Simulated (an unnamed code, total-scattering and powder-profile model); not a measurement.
# The PDF of Bi₂As

Space group I4/mmm (no. 139), a = 4.3918 Å, c = 18.5953 Å.

```csv
site,atom,x,y,z
4e,Bi,0,0,0.3229
4c,Bi,0,1/2,0
4e,As,0,0,0.1701
```

The structure is made up (other elements in a known structure type) and was relaxed with DFT (PBE) in that symmetry; it need not be stable.

Simulated PDF in the usual small-box form: Gaussian pair peaks weighted by bi bj/⟨b⟩² (atomic numbers for X-rays), the baseline −4πρ₀r, resolution damping and a Fourier cut at Qmax. Settings: neutron weights, Uiso Bi 0.0076, As 0.0119 Å², Qmax 30 Å⁻¹, Qdamp 0.01 Å⁻¹, Qbroad 0.02 Å⁻¹, δ₂ 2.5 Å², r up to 15.0 Å.

Q: Where are the maxima of G(r), and which pairs make the first ones?

| maximum (Å) | G (Å⁻²) | heaviest pairs near it |
| --- | --- | --- |
| 3.10 | 3.2 | Bi–As 2.840 to 3.108 Å, 2.5 per Bi on average; Bi–Bi 3.105 Å, 2 per Bi on average |
| 3.95 | 3.0 | Bi–Bi 3.959 Å, 4 per Bi on average; Bi–As 3.851 Å, 2 per Bi on average |

Weights bi bj/⟨b⟩² an atom pair: Bi–Bi 1.17, Bi–As 0.90, As–As 0.70.

Maxima of clear prominence from the shortest distance on, r in Å (G in Å⁻²): 3.10 (3.2), 3.95 (3.0), 4.37 (1.8), 5.22 (-0.8), 5.89 (3.3), 6.94 (1.6), 7.39 (1.0), 7.78 (1.7), 8.59 (0.8), 9.80 (4.5), 11.51 (4.4), 12.73 (1.9), 13.47 (1.9), 14.56 (1.3).

r (Å), G (Å⁻²) and a bar from the least value:
```
     1.00      -0.42 #############
     1.20      -0.50 ############
     1.40      -0.59 ############
     1.60      -0.67 ############
     1.80      -0.76 ###########
     2.00      -0.84 ###########
     2.20      -0.92 ###########
     2.40      -1.01 ###########
     2.60      -1.00 ###########
     2.80      -0.36 #############
     3.00       1.89 #####################
     3.20       1.85 #####################
     3.40      -1.25 ##########
     3.60      -1.21 ##########
     3.80       1.28 ###################
     4.00       2.75 ########################
     4.20       0.95 #################
     4.40       1.72 ####################
     4.60      -1.18 ##########
     4.80      -1.99 #######
     5.00      -1.79 ########
     5.20      -0.85 ###########
     5.40      -1.64 ########
     5.60      -1.71 ########
     5.80       2.15 ######################
     6.00       1.92 #####################
     6.20       0.32 ###############
     6.40       0.50 ################
     6.60      -0.91 ###########
     6.80       0.23 ###############
     7.00       1.29 ###################
     7.20      -0.08 ##############
     7.40       0.95 #################
     7.60       0.17 ###############
     7.80       1.66 ####################
     8.20      -3.18 ###
     8.40      -1.57 #########
     8.60       0.74 #################
     8.80      -0.26 #############
     9.00      -0.70 ############
     9.20      -0.95 ###########
     9.40       0.12 ###############
     9.60       2.58 #######################
     9.80       4.53 ##############################
    10.00       1.65 ####################
    10.20      -0.43 #############
    10.40      -2.27 ######
    10.60      -3.75 #
    10.80      -1.61 #########
    11.00      -0.23 #############
    11.20       0.82 #################
    11.40       3.22 #########################
    11.60       3.43 ##########################
    11.80      -2.03 #######
    12.00      -4.04 
    12.20      -2.18 #######
    12.40       0.30 ###############
    12.60       1.76 ####################
    12.80       1.68 ####################
    13.00      -0.31 #############
    13.20       1.25 ##################
    13.40       1.72 ####################
    13.60       1.01 ##################
    13.80      -0.55 ############
    14.00      -1.68 ########
    14.20      -2.05 #######
    14.40      -0.27 #############
    14.60       1.17 ##################
    14.80      -1.28 ##########
    15.00      -2.60 #####
```

Partial contributions at the maxima (each with its share of the baseline):

| r (Å) | Bi-Bi | Bi-As | As-As |
| --- | --- | --- | --- |
| 3.10 | 1.2 | 2.1 | -0.1 |
| 3.90 | 1.8 | 1.2 | -0.1 |
| 4.40 | 1.6 | -0.7 | 0.9 |
| 5.20 | -1.1 | 0.5 | -0.2 |
| 5.90 | 2.3 | 1.2 | -0.1 |
| 6.90 | -0.1 | 1.8 | -0.2 |
| 7.40 | 1.0 | -0.2 | 0.2 |
| 7.80 | 1.2 | 0.3 | 0.2 |
| 8.60 | 0.9 | 0.0 | -0.1 |
| 9.80 | 4.2 | -0.6 | 0.9 |
| 11.50 | 3.3 | 0.2 | 0.8 |
| 12.70 | 0.2 | 2.1 | -0.3 |

Run time: 72 s on 4 threads of Arm Neoverse V2, shared host (unnamed code, cell relaxation, PBE, Bi2As, 6 atoms, k-mesh 9×9×9, cutoff 420 eV).

[Logs are printed without paths, hosts, clocks, repeated set-up lines and the standing remarks that a program may print on its own settings, such as how far it seeks lower states.]

[A formula made up here can match a known compound.]
